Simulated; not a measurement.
**Tc(0001) / 6.0 Å vacuum / Tc(0001) under bias**

How far does the current of Tc(0001) / 6.0 Å vacuum / Tc(0001) stay linear?

Main program and level: unnamed code; plane-wave DFT, PBE, PAW files; density and current solved under bias between two reservoirs (Landauer), atoms on ideal sites.

**1. The starting structure**

The cell holds 24 atoms: 24 Tc. Its edges and angles: a = 2.740 Å, b = 2.740 Å, c = 68.378 Å, α = 90.0°, β = 90.0°, γ = 120.0°. It derives from Tc. Regions: left lead, 12 atoms (12 Tc); right lead, 12 atoms (12 Tc). Vacuum lies along c.

**2. The bias sweep**

The density is solved on a 8×8 mesh with one point along the slab's normal, since vacuum closes the cell; the transmission takes a finer 18×18 mesh, because tunnelling weighs small parts of the zone. The current is taken at 300 K, and the energy step of 0.036 eV resolves that Fermi function; the density is filled with the wider smearing of 0.1 eV, which the coarser mesh needs. The outer part of each lead acts as a reservoir.

input.yaml reads:

```yaml
crystal:
  lattice:
    - [2.74, 0.0, 0.0]
    - [-1.37, 2.3729096064, 0.0]
    - [0.0, 0.0, 68.378]
  atoms:
    - { symbol: Tc, position: [0.3333333333, 0.6666666667, 0.102372108] }
    - { symbol: Tc, position: [0.6666666667, 0.3333333333, 0.1345315745] }
    - { symbol: Tc, position: [0.3333333333, 0.6666666667, 0.166691041] }
    - { symbol: Tc, position: [0.6666666667, 0.3333333333, 0.1988505075] }
    - { symbol: Tc, position: [0.3333333333, 0.6666666667, 0.231009974] }
    - { symbol: Tc, position: [0.6666666667, 0.3333333333, 0.2631694405] }
    - { symbol: Tc, position: [0.3333333333, 0.6666666667, 0.295328907] }
    - { symbol: Tc, position: [0.6666666667, 0.3333333333, 0.3274883735] }
    - { symbol: Tc, position: [0.3333333333, 0.6666666667, 0.3596478399] }
    - { symbol: Tc, position: [0.6666666667, 0.3333333333, 0.3918073064] }
    - { symbol: Tc, position: [0.3333333333, 0.6666666667, 0.4239667729] }
    - { symbol: Tc, position: [0.6666666667, 0.3333333333, 0.4561262394] }
    - { symbol: Tc, position: [0.6666666667, 0.3333333333, 0.5438737606] }
    - { symbol: Tc, position: [0.3333333333, 0.6666666667, 0.5760332271] }
    - { symbol: Tc, position: [0.6666666667, 0.3333333333, 0.6081926936] }
    - { symbol: Tc, position: [0.3333333333, 0.6666666667, 0.6403521601] }
    - { symbol: Tc, position: [0.6666666667, 0.3333333333, 0.6725116265] }
    - { symbol: Tc, position: [0.3333333333, 0.6666666667, 0.704671093] }
    - { symbol: Tc, position: [0.6666666667, 0.3333333333, 0.7368305595] }
    - { symbol: Tc, position: [0.3333333333, 0.6666666667, 0.768990026] }
    - { symbol: Tc, position: [0.6666666667, 0.3333333333, 0.8011494925] }
    - { symbol: Tc, position: [0.3333333333, 0.6666666667, 0.833308959] }
    - { symbol: Tc, position: [0.6666666667, 0.3333333333, 0.8654684255] }
    - { symbol: Tc, position: [0.3333333333, 0.6666666667, 0.897627892] }
kpoints:
  mp_grid: { grid: [8, 8, 1] }
hamiltonian:
  xc: pbe
scf:
  occupations: { method: fermi_dirac, width: 0.1 }
  max_iter: 80
output:
  current_voltage:
    leads: [[5, 7], [17, 19]]
    bias: [0.3, 0.6, 1.0, 1.5, 2.0]
    kmesh: [18, 18]
    de: 0.036
    electrode_ends: [11, 12]
  write_potential: true
  write_density: true
  volumetric_format: npy
  elf: true
```

Run with:

```bash
$ dft run input.yaml --threads 4 --pin off --max-ram 15360MiB --backend cpu --events-out ev --progress --plain --runs-dir out
```

Numbers of over 12 decimals in the logs are rounded to 6 here.

Log:

```text
Engine: dft, aarch64-unknown-linux-gnu
Pseudopotentials: kind: paw
Pseudopotential: Tc, paw, valence charge 15, recommended cutoff 500 eV (normal), Tc.paw
Functional definition: PBE
  parameter kappa = 0.804
  parameter beta = 0.066725
  exchange = pbe_x(kappa = kappa, mu = beta*pi^2/3)
  correlation = pbe_c(beta = beta)
Crystal: 24 atoms, lattice volume = 444.578 Å³
Basis set: ecut = 500 eV, 10953 PW (Γ)
Bands: 216, of which v1, the nominal top of the filled ones, is band 180 counted from 1 (179 counted from 0)
Symmetry: 12 space group operations
Space group: P-6m2 (ITA 187), of the structure as read, at distance tolerance 7.6e-5 Å
k-points: 10 of 64 (time reversal used)
Non-local potential: Tc, projectors of the file, l = 0: 3, l = 1: 3, l = 2: 2, l = 3: 2
PAW form: soft (Blöchl's): semilocal exchange-correlation on the pseudo side does not see the compensation charge
PAW one-centre angular grid: Tc, 590 points (default); XC on 64 Gauss nodes
Initial density: superposition of atomic densities (neutral atoms: chi_scale 0, normalization atom)
Initial wavefunctions: pseudopotential atomic-orbital guess
Functional: x = pbe(κ = 0.804, μ = 0.219515), c = pbe(β = 0.066725)
SCF iter   1: F=—  HF=-129558.390034 eV  |F-HF|=—  |Δ(HF+E_count)|=         —  Δρ=5.88e-2  dr2=3.62e2  ethr=3.10e-3  ⟨swp⟩=6.8  Hψ=8421  notcnv=0  defer=2
preconditioner: auto → LDOS  [metal: Δε(μ)=0.031 eV  Ē_g=4.615 eV  σ=0.100 eV  W_gap=0.08  n_scr=56 (ndim 8)  ℏωp=22.8 eV  f_vac=0.191  D(μ)=19.87/eV (n_scr^D=198)  β→1.0]
SCF iter   2: F=—  HF=-129551.704763 eV  |F-HF|=—  |Δ(HF+E_count)|=    6.69e0  Δρ=3.45e-2  dr2=8.94e1  ethr=3.10e-3  ⟨swp⟩=3.5  Hψ=5144  notcnv=0  defer=28
SCF iter   3: F=—  HF=-129549.525135 eV  |F-HF|=—  |Δ(HF+E_count)|=    2.18e0  Δρ=7.93e-3  dr2=2.87e0  ethr=3.10e-3  ⟨swp⟩=3.3  Hψ=3475  notcnv=0  defer=28
SCF iter   4: F=—  HF=-129549.446098 eV  |F-HF|=—  |Δ(HF+E_count)|=   7.90e-2  Δρ=2.15e-3  dr2=9.78e-2  ethr=7.98e-4  ⟨swp⟩=2.4  Hψ=3299  notcnv=0  defer=10
SCF iter   5: F=—  HF=-129549.438922 eV  |F-HF|=—  |Δ(HF+E_count)|=   7.18e-3  Δρ=7.21e-4  dr2=2.61e-2  ethr=2.72e-5  ⟨swp⟩=2.1  Hψ=3037  notcnv=0  defer=10
SCF iter   6: F=—  HF=-129549.438657 eV  |F-HF|=—  |Δ(HF+E_count)|=   2.65e-4  Δρ=2.12e-4  dr2=6.21e-4  ethr=7.25e-6  ⟨swp⟩=1.6  Hψ=2331  notcnv=0  defer=10
SCF iter   7: F=—  HF=-129549.438568 eV  |F-HF|=—  |Δ(HF+E_count)|=   8.86e-5  Δρ=5.28e-5  dr2=2.57e-5  ethr=1.73e-7  ⟨swp⟩=2.8  Hψ=3953  notcnv=0  defer=10
SCF iter   8: F=—  HF=-129549.438185 eV  |F-HF|=—  |Δ(HF+E_count)|=   3.84e-4  Δρ=2.05e-5  dr2=4.04e-6  ethr=7.13e-9  ⟨swp⟩=3.0  Hψ=4095  notcnv=0  defer=10
SCF iter   9: F=—  HF=-129549.438184 eV  |F-HF|=—  |Δ(HF+E_count)|=   6.31e-7  Δρ=4.77e-6  dr2=2.96e-7  ethr=1.12e-9  ⟨swp⟩=2.9  Hψ=3519  notcnv=0  defer=10
SCF iter  10: F=-129549.438184 eV  HF=-129549.438184 eV  |F-HF|=7.68e-9  |Δ(HF+E_count)|=   3.78e-8  Δρ=1.35e-6  dr2=1.17e-8  ethr=2.78e-11  ⟨swp⟩=7.3  Hψ=6478  notcnv=0
SCF 1 converged in 10 iterations: F = -129549.438184 eV  dr2 = 1.17e-8
[...]
bias +0 V, iteration  1: dr2 2.39e-1 eV, mean Fermi level 16.2971 eV
bias +0 V, iteration  2: dr2 2.29e-3 eV, mean Fermi level 16.2988 eV
bias +0 V, iteration  3: dr2 8.02e-5 eV, mean Fermi level 16.2989 eV
bias +0 V, iteration  4: dr2 4.37e-6 eV, mean Fermi level 16.2988 eV
bias +0 V, iteration  5: dr2 1.48e-7 eV, mean Fermi level 16.2989 eV
bias +0 V, iteration  6: dr2 1.21e-8 eV, mean Fermi level 16.2989 eV
bias +0.3 V, iteration  1: dr2 3.14e2 eV, mean Fermi level 16.3004 eV
bias +0.3 V, iteration  2: dr2 1.01e1 eV, mean Fermi level 16.2969 eV
bias +0.3 V, iteration  3: dr2 1.77e-1 eV, mean Fermi level 16.2986 eV
bias +0.3 V, iteration  4: dr2 4.28e-4 eV, mean Fermi level 16.2985 eV
bias +0.3 V, iteration  5: dr2 1.17e-5 eV, mean Fermi level 16.2985 eV
bias +0.3 V, iteration  6: dr2 3.27e-7 eV, mean Fermi level 16.2985 eV
bias +0.3 V, iteration  7: dr2 3.86e-8 eV, mean Fermi level 16.2985 eV
bias +0.6 V, iteration  1: dr2 1.11e-1 eV, mean Fermi level 16.2998 eV
[...]
bias +2 V, iteration  3: dr2 6.19e-4 eV, mean Fermi level 16.3024 eV
bias +2 V, iteration  4: dr2 3.79e-5 eV, mean Fermi level 16.3023 eV
bias +2 V, iteration  5: dr2 1.90e-6 eV, mean Fermi level 16.3024 eV
bias +2 V, iteration  6: dr2 1.37e-7 eV, mean Fermi level 16.3024 eV
bias +2 V, iteration  7: dr2 2.38e-8 eV, mean Fermi level 16.3024 eV
transmission: 167 of 1665 steps passed
transmission: 333 of 1665 steps passed
[...]
transmission: 1665 of 1665 steps passed
WARN: The output density's exchange-correlation potential varies sharply where the density is thin. Do not read a vacuum level from v_tot or v_xc, or from such a field of the output density. On a cell that repeats whose density bears no net charge and no dipole along the vacuum's axis use v_es (v_loc + v_h of the components); under efield.dipole_correction with no amplitude use v_es + v_field, which holds any externa [...]
SCF converged after 10 iterations
Free energy (F): -129549.438184 eV
Harris-Foulkes:  -129549.438184 eV  (|F-HF|=7.68e-9)
Internal energy: -129548.649782 eV  (E = F + TS)
E sigma→0 (E₀):  -129549.043983 eV
Entropy (-TS):   -0.788402 eV (-32.850 meV/atom)
Fermi energy:    16.291874 eV
--- Per-component energies (eV) ---
  E_band       = -3351.865657
  E_kinetic    = 14963.395123
  E_local      = -510997.390183  (includes V_loc(G=0)·N_el)
  E_nonlocal   = 6865.848494
  E_hartree    = 247888.586455
  E_xc         = -5743.804810
  E_vxc        = -7073.376213  (∫ρ·V_xc dr)
  E_paw        = -78678.331963  (= ΣΔE_a)
  E_vpaw       = -2887.528724  (= ΣTr[D̂ρ^β])
  E_aug_tail   = -0.000710  (compensation charges beyond the density's cutoff)
  E_ewald      = 196153.047814
  E_smearing   = -0.788402  (= −TS)
  E_closure    = -0.000000  (closes the sum)
  Σ components = -129549.438184   (vs F -129549.438184, Δ=0.00e0)
--- Band table (eV; the first three rows and the last of 10) ---
  k-point 0: bands = [... 176 lower, 15.2909, 15.2909, 15.2909, 15.2909, 15.3967, 15.3967, 15.3967, 15.3967, ... 32 higher]
  k-point 1: bands = [... 176 lower, 15.4411, 15.4411, 15.4790, 15.4791, 15.5393, 15.5759, 15.5759, 15.5813, ... 32 higher]
  k-point 2: bands = [... 176 lower, 15.7546, 15.7547, 15.8504, 15.8504, 16.0888, 16.0888, 16.3263, 16.3263, ... 32 higher]
  k-point 9: bands = [... 176 lower, 16.1507, 16.1509, 16.2508, 16.2511, 16.4263, 16.4267, 16.7502, 16.7508, ... 32 higher]
--- Current–voltage curve ---
  leads      : [5, 7] from 7.00 to 31.19 and [17, 19] from 37.19 to 61.38 Å, reservoirs outside 22.39 and 45.99
  electrodes : end at 31.19 and 37.19 Å
  density    : 389 bands, filled at a thermal energy of 1.000e-1 eV; current at 300 K
  bias (V)   current (A)   every other point   every other energy   edges, levels   drop (V)   electrons moved   misfit (meV)   iterations
        +0      0.0000e0            0.0000e0             0.0000e0        0.0000e0     +0.000            0.00e0           56.0   6
      +0.3     4.4351e-7           2.2012e-7            4.5083e-7       9.4361e-9     +0.291           3.47e-3           56.8   7
      +0.6     1.1562e-6           5.5539e-7            1.1510e-6       1.0999e-8     +0.584           6.31e-3           62.2   7
        +1     2.1135e-6           1.6068e-6            2.1204e-6       6.5380e-9     +0.977           1.13e-2           63.4   7
      +1.5     2.9460e-6           2.7110e-6            2.9540e-6       1.0701e-7     +1.470           1.79e-2           63.5   7
        +2     3.5256e-6           2.9689e-6            3.5395e-6       1.3686e-8     +1.964           2.48e-2           62.9   7
  At 0 V the conductance is 3.0465e-6 S, 4.6856e13 S/m².
```

Elapsed: 28 min, on 4 threads of Arm Neoverse V1, shared host; peak memory 5.6 GiB; 1.6 h of CPU time.

Reading the cycles: dr2 is the Hartree energy of the density residual (eV), the measure of convergence; HF is the Harris–Foulkes estimate of the energy, which meets the free energy F at convergence.

This step gave:

```yaml
free_energy: -129549.4382 eV
energy_at_zero_smearing: -129549.0440 eV
fermi_energy: 16.29 eV
conductance_at_0_v: 4.69e13 S/m²
conductance_at_0_v_per_cell: 0.03932 G₀
current_at_0p3_v: 4.44e-7 A
voltage_drop_at_0p3_v: 0.2910 V
current_at_0p6_v: 1.16e-6 A
voltage_drop_at_0p6_v: 0.5837 V
current_at_1_v: 2.11e-6 A
voltage_drop_at_1_v: 0.9769 V
current_at_1p5_v: 2.95e-6 A
voltage_drop_at_1p5_v: 1.470 V
current_at_2_v: 3.53e-6 A
voltage_drop_at_2_v: 1.964 V
cell_area: 6.502 Å²
```

Cell area 6.502 Å². Current through one cell, I against bias:

```
bias (V)  current through one cell, I (μA)
   0.000                                 0
   0.300                             0.444
   0.600                              1.16
   1.000                              2.11
   1.500                              2.95
   2.000                              3.53
```

Curves for up to five of the biases; the window between the two Fermi levels is ±V/2. Table of transmission per spin, zone mean by energy, zero at the mean Fermi level; read off at these points:

```
energy (eV)     0 V    0.3 V    0.6 V   1.5 V      2 V
      -1.20       -        -        -       -  0.00898
      -1.10       -        -        -       -   0.0199
      -1.00       -        -        -  0.0123   0.0216
      -0.90       -        -        -  0.0214   0.0186
      -0.80       -        -        -  0.0172   0.0128
      -0.70       -        -        -  0.0145   0.0123
      -0.60       -        -        -  0.0283   0.0190
      -0.58       -        -        -  0.0369   0.0209
      -0.50       -        -   0.0135  0.0184   0.0236
      -0.40       -   0.0202   0.0226  0.0177   0.0219
      -0.32       -   0.0453   0.0243  0.0284   0.0402
      -0.30       -   0.0362   0.0254  0.0270   0.0326
      -0.20  0.0245   0.0259   0.0520  0.0246   0.0343
      -0.18  0.0202   0.0235   0.0531  0.0233   0.0374
      -0.10  0.0370   0.0216   0.0124  0.0239   0.0311
      -0.04  0.0498   0.0282  0.00427  0.0269   0.0219
       0.00  0.0303   0.0278  0.00596  0.0280   0.0177
       0.10  0.0645  0.00958   0.0314  0.0344   0.0149
       0.20  0.0484   0.0135   0.0298  0.0525   0.0169
       0.22  0.0425   0.0149   0.0281  0.0535   0.0173
       0.29       -   0.0494   0.0261  0.0216   0.0189
       0.30       -   0.0392   0.0262  0.0222   0.0196
       0.40       -   0.0188   0.0331  0.0124   0.0427
       0.50       -        -   0.0158  0.0152   0.0340
       0.60       -        -        -  0.0181   0.0241
       0.70       -        -        -  0.0170   0.0182
       0.80       -        -        -  0.0222   0.0159
       0.90       -        -        -  0.0236   0.0120
       1.00       -        -        -  0.0136   0.0120
       1.10       -        -        -       -   0.0231
       1.20       -        -        -       -   0.0199
```

Table of open channels of the leads at 0 V, zone mean by energy, zero at the Fermi level:

```
energy (eV)  channels left  channels right
     -0.288           1.54            1.54
     -0.252           1.60            1.60
     -0.216           1.43            1.43
     -0.180           1.47            1.47
     -0.144           1.49            1.49
     -0.108           1.46            1.46
     -0.072           1.47            1.47
     -0.036           1.51            1.51
      0.000           1.51            1.51
      0.036           1.51            1.51
      0.072           1.56            1.56
      0.108           1.49            1.49
      0.144           1.40            1.40
      0.180           1.47            1.47
      0.216           1.41            1.41
      0.252           1.45            1.45
      0.288           1.38            1.38
```

Hartree potential energy less that at 0 V, planar mean against z:

```
z (Å)  0.3 V (eV)  0.6 V (eV)  1 V (eV)  1.5 V (eV)  2 V (eV)
  2.5      0.0733       0.149     0.248       0.372     0.498
  5.0       0.141       0.285     0.475       0.709     0.945
  7.5       0.149       0.302     0.505       0.753      1.00
 10.0       0.150       0.303     0.506       0.754      1.00
 12.5       0.149       0.303     0.505       0.753      1.00
 15.0       0.149       0.302     0.503       0.751     1.000
 17.5       0.148       0.300     0.501       0.747     0.995
 20.0       0.146       0.298     0.497       0.742     0.989
 22.5       0.146       0.298     0.496       0.741     0.987
 25.0       0.143       0.292     0.488       0.733     0.978
 27.5       0.144       0.287     0.482       0.728     0.972
 30.0       0.142       0.280     0.471       0.715     0.959
 32.5       0.132       0.223     0.399       0.647     0.897
 35.0     -0.0750      -0.174    -0.298      -0.421    -0.563
 37.5      -0.138      -0.285    -0.486      -0.732    -0.980
 40.0      -0.142      -0.285    -0.484      -0.729    -0.976
 42.5      -0.145      -0.287    -0.485      -0.732    -0.980
 45.0      -0.146      -0.287    -0.484      -0.732    -0.979
 47.5      -0.147      -0.290    -0.485      -0.733    -0.981
 50.0      -0.148      -0.293    -0.489      -0.738    -0.988
 52.5      -0.150      -0.296    -0.493      -0.743    -0.993
 55.0      -0.150      -0.297    -0.493      -0.744    -0.994
 57.5      -0.150      -0.297    -0.494      -0.745    -0.995
 60.0      -0.151      -0.297    -0.494      -0.745    -0.996
 62.5      -0.151      -0.299    -0.498      -0.751     -1.00
 65.0     -0.0982      -0.196    -0.328      -0.493    -0.656
 67.5     -0.0255     -0.0499   -0.0841      -0.127    -0.167
```

Valence density in the ca plane at fractional y = 0.333, with atoms of Tc within 0.2 Å of it. It is the smooth field of the valence electrons, not physical close to the nuclei.

Values in e/Å³, 5 rows by 16 columns, each cell a mean:
```
3.9 0.5 0.4 0.5 3.9 1.4 0.4 0.4 2.2 3.1 0.4 0.4 0.1 0.0 0.0 0.0
6.4 0.6 0.3 0.7 6.4 2.6 0.3 0.3 4.0 5.2 0.4 0.3 0.1 0.0 0.0 0.0
3.7 0.5 0.5 0.5 3.7 1.3 0.4 0.4 2.1 3.0 0.4 0.5 0.1 0.0 0.0 0.0
0.6 0.4 1.2 0.4 0.6 0.4 1.0 0.7 0.4 0.5 0.5 1.2 0.1 0.0 0.0 0.0
0.5 0.4 1.2 0.4 0.5 0.4 0.9 0.7 0.4 0.5 0.5 1.1 0.1 0.0 0.0 0.0
```
Columns run along c (16.0 Å, from fractional 0.74 to 0.97 of the cell), rows up along a (2.7 Å). Atoms in or near the plane, at fractional coordinates: Tc at (0.74, 0.67), Tc at (0.80, 0.67), Tc at (0.87, 0.67).

ELF in the ca plane at fractional y = 0.333, with atoms of Tc within 0.2 Å of it. It is the smooth field of the valence electrons, not physical close to the nuclei.

Values, 5 rows by 16 columns, each cell a mean:
```
0.63 0.30 0.26 0.30 0.63 0.40 0.29 0.30 0.47 0.56 0.28 0.28 0.31 0.14 0.02 0.00
0.55 0.35 0.34 0.35 0.55 0.49 0.35 0.35 0.54 0.55 0.30 0.38 0.42 0.17 0.02 0.00
0.61 0.30 0.27 0.30 0.61 0.40 0.29 0.30 0.46 0.54 0.29 0.29 0.30 0.13 0.02 0.00
0.29 0.27 0.41 0.27 0.29 0.29 0.35 0.31 0.30 0.29 0.29 0.41 0.18 0.09 0.02 0.00
0.29 0.27 0.39 0.27 0.29 0.28 0.34 0.30 0.29 0.28 0.28 0.40 0.18 0.09 0.02 0.00
```
Columns run along c (16.0 Å, from fractional 0.74 to 0.97 of the cell), rows up along a (2.7 Å). Atoms in or near the plane, at fractional coordinates: Tc at (0.74, 0.67), Tc at (0.80, 0.67), Tc at (0.87, 0.67).

Electrostatic potential energy in the ca plane at fractional y = 0.333, with atoms of Tc within 0.2 Å of it. With pseudopotentials it is smooth inside the atoms' cores, unlike the true potential.

Values in eV, 5 rows by 16 columns, each cell a mean:
```
-51  12  12  12 -51  -5  13  14 -21 -37  14  12  19  21  21  21
-97   9  16   9 -97 -28  16  16 -53 -76  14  17  20  21  21  21
-47  12  11  12 -47  -4  12  13 -19 -35  13  11  19  21  21  21
  9  13  -4  13   9  14   1   6  12  11  10  -3  17  21  21  21
 10  13  -3  13  10  14   2   6  13  11  10  -2  17  21  21  21
```
Columns run along c (16.0 Å, from fractional 0.74 to 0.97 of the cell; values clipped at the 3rd and 97th percentile), rows up along a (2.7 Å). Atoms in or near the plane, at fractional coordinates: Tc at (0.74, 0.67), Tc at (0.80, 0.67), Tc at (0.87, 0.67).

The biased cycles converged, and the potential of a lead differs from one period to the next by at most 64 meV, more than the few hundredths of an eV wanted.

By hand: at 2 V the transmission averages 0.0226 per spin between −V/2 and V/2, so I ≈ G0 T V = 7.748×10⁻⁵ S × 0.0226 × 2 V = 3.5e-6 A, against 3.5e-6 A from the program's sum.

**3. Differences of the sweep**

This step: plane-wave DFT, PBE, PAW files; density and current solved under bias between two reservoirs (Landauer), differences of the sweep.

The dI/dV by differences by bias:

```
bias (V)  dI/dV by differences (G0 a cell)
   0.150                            0.0191
   0.450                            0.0307
   0.800                            0.0309
   1.250                            0.0215
   1.750                            0.0150
```

**4. What came out**

```json
{
  "conductance at 0 V": "4.7e13 S/m²",
  "current density at 0.3 V": "6.82e12 A/m²",
  "current density at 0.6 V": "1.78e13 A/m²",
  "current density at 1 V": "3.25e13 A/m²",
  "current density at 1.5 V": "4.53e13 A/m²",
  "current density at 2 V": "5.42e13 A/m²",
  "voltage drop at 2 V": "1.96 V"
}
```

In words: The junction passes 5.4e13 A/m² at 2 V and has a conductance of 4.7e13 S/m² at 0 V. With 0.039 G0 per surface cell the junction is in the tunnelling regime. 98.2 % of the bias falls between the cuts in the two leads at 2 V, the rest at the reservoirs. The conductance at 0 V is 2.1 times I/V at 0.3 V: the 0 V transmission averaged over ±0.15 eV is 0.044; the step from there to 0.019 is the change of the transmission under bias. At such a bias the atoms are still frozen at their places and the functional is that of the ground state; both are approximations. The leads' potential fails to repeat by up to 64 meV, more than the few hundredths of an eV wanted. On every other k-point the current differs by up to 52 % (at 0.6 V), so these currents give the order of magnitude alone. 1 further run is left out: refused by the program, or repeats without effect or without named leads.

[Logs are printed without paths, hosts, clocks, repeated set-up lines and the standing remarks that a program may print on its own settings, such as how far it seeks lower states.]

[Hosts, paths, dates, database ids (printed as entryN), source tags and the programs' standing remarks are cut or masked in the printed files.]
